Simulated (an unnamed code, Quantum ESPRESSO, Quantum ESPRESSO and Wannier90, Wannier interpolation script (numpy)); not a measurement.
# 1 ML Fe on Ta(110), 1 substrate layers: intrinsic Hall effects

Aim: the intrinsic anomalous Hall and Nernst conductivities of 1 ML Fe on Ta(110), 1 substrate layers, and how far they are converged.

Method: PBE, plane waves, spinors with spin–orbit coupling; Wannier interpolation, in Quantum ESPRESSO and Wannier90.

### Step 1. The starting structure

The cell holds 2 atoms: 1 Ta and 1 Fe. Its edges and angles: a = 2.860 Å, b = 2.860 Å, c = 16.124 Å, α = 90.0°, β = 90.0°, γ = 109.5°. pseudomorphic film on a typed substrate lattice, hard-sphere layer spacings, unrelaxed, 14 A of vacuum. Vacuum lies along c.

Coordinates:

```cif
data_structure
_symmetry_space_group_name_H-M 'P 1'
_symmetry_Int_Tables_number 1
_cell_length_a 2.8601
_cell_length_b 2.8601
_cell_length_c 16.1236
_cell_angle_alpha 90.000
_cell_angle_beta 90.000
_cell_angle_gamma 109.471
_cell_volume 124.35
loop_
_atom_site_label
_atom_site_type_symbol
_atom_site_fract_x
_atom_site_fract_y
_atom_site_fract_z
_atom_site_occupancy
Ta1 Ta 0.00000 0.00000 0.43415 1
Fe2 Fe 0.50000 0.50000 0.56585 1
```

 

### Step 2. The state with spin–orbit coupling

Anomalous and spin Hall currents need spin–orbit coupling here, so the states are spinors from the start. The run fixes the density and the energy scale for the windows of the Wannier step. With the coupling on, the direction of the moments lowers the symmetry and decides which components may be finite.

Starting order: parallel moments, majority spin along (0.00, 0.00, 1.00).

Input file scf.in:

```
&control
  calculation = 'scf', prefix = 'w', outdir = './tmp', pseudo_dir = './pseudo'
/
&system
  ibrav = 0, nat = 2, ntyp = 2
  ecutwfc = 62
  occupations = 'smearing', smearing = 'fd', degauss = 0.003675
  nbnd = 55
  noncolin = .true., lspinorb = .true.
  starting_magnetization(2) = 0.262, angle1(2) = 0.0000, angle2(2) = 0.0000
/
&electrons
  conv_thr = 1e-09, mixing_beta = 0.4, mixing_mode = 'local-TF', electron_maxstep = 100
/
CELL_PARAMETERS angstrom
 1.65128000 -2.33526300 0.00000000
 1.65128000 2.33526300 0.00000000
 0.00000000 0.00000000 16.12359300
ATOMIC_SPECIES
 Ta 1.0 Ta.upf
 Fe 1.0 Fe.upf
ATOMIC_POSITIONS crystal
 Ta 0.00000000 0.00000000 0.43414600
 Fe 0.50000000 0.50000000 0.56585400
K_POINTS automatic
 8 8 1 0 0 0
```

Launch:

```sh
$ OMP_NUM_THREADS=1 mpirun -n 2 pw.x -nk 2 -in scf.in > scf.out
```

The program printed:

```text
[excerpt: banner, timings and solver notes left out]
Program PWSCF v.7.5 starts
     bravais-lattice index     =            0
     lattice parameter (alat)  =       5.4048  a.u.
     unit-cell volume          =     839.1603 (a.u.)^3
     number of atoms/cell      =            2
     number of atomic types    =            2
     number of electrons       =        29.00
     number of Kohn-Sham states=           55
     kinetic-energy cutoff     =      62.0000  Ry
     charge density cutoff     =     248.0000  Ry
     scf convergence threshold =      1.0E-09
     mixing beta               =       0.4000
     number of iterations used =            8  local-TF  mixing
     Exchange-correlation= PBE
                           (   1   4   3   4   0   0   0)
     Noncollinear calculation with spin-orbit
     celldm(1)=   5.404808  celldm(2)=   0.000000  celldm(3)=   0.000000
     celldm(4)=   0.000000  celldm(5)=   0.000000  celldm(6)=   0.000000
     crystal axes: (cart. coord. in units of alat)
               a(1) = (   0.577350  -0.816497   0.000000 )
               a(2) = (   0.577350   0.816497   0.000000 )
               a(3) = (   0.000000   0.000000   5.637420 )
     reciprocal axes: (cart. coord. in units 2 pi/alat)
               b(1) = (  0.866026 -0.612372  0.000000 )
[... cut ...]
     estimated scf accuracy    <       0.00000861 Ry
     total magnetization       =     0.00     0.00     2.60 Bohr mag/cell
     absolute magnetization    =     3.59 Bohr mag/cell
     iteration #100     ecut=    62.00 Ry     beta= 0.40
     total energy              =    -380.81757477 Ry
     estimated scf accuracy    <       0.00000999 Ry
     total magnetization       =     0.00    -0.00     2.60 Bohr mag/cell
     absolute magnetization    =     3.59 Bohr mag/cell
     End of self-consistent calculation
     convergence NOT achieved after 100 iterations: stopping
     XML data file, charge density
     Called by init_run:
     Called by electrons:
     Called by c_bands:
     Called by *egterg:
     Called by h_psi:
                                        0.00s GPU  (    5137 calls)
     General routines
     Parallel routines
=------------------------------------------------------------------------------=
   JOB DONE.
=------------------------------------------------------------------------------=
=------------------------------------------------------------------------------=
   JOB DONE.
=------------------------------------------------------------------------------=
```

It took 27 min on 2 MPI ranks of Intel Xeon at 2.70GHz, shared host.

The run stopped without converging, so none of its numbers is a property of the system.

### Step 3. Summary of results

```json
{
 "Hall conductivities": "none obtained"
}
```

The self-consistent run didn't converge, so no Wannier model was built.

[Logs and program files are shortened in this print: banners, set-up blocks, solver, clock and traceback lines can be left out without a mark of their own.]

[Logs are printed without paths, hosts, clocks, repeated set-up lines and the standing remarks that a program may print on its own settings, such as how far it seeks lower states.]

[Hosts, paths, dates, database ids (printed as entryN), source tags and the programs' standing remarks are cut or masked in the printed files.]

[Where a cell is said to come from a database of computed structures, the database is the Materials Project.]

[Lattice constants of own cells that a recipe calls measured were typed without a cited source.]
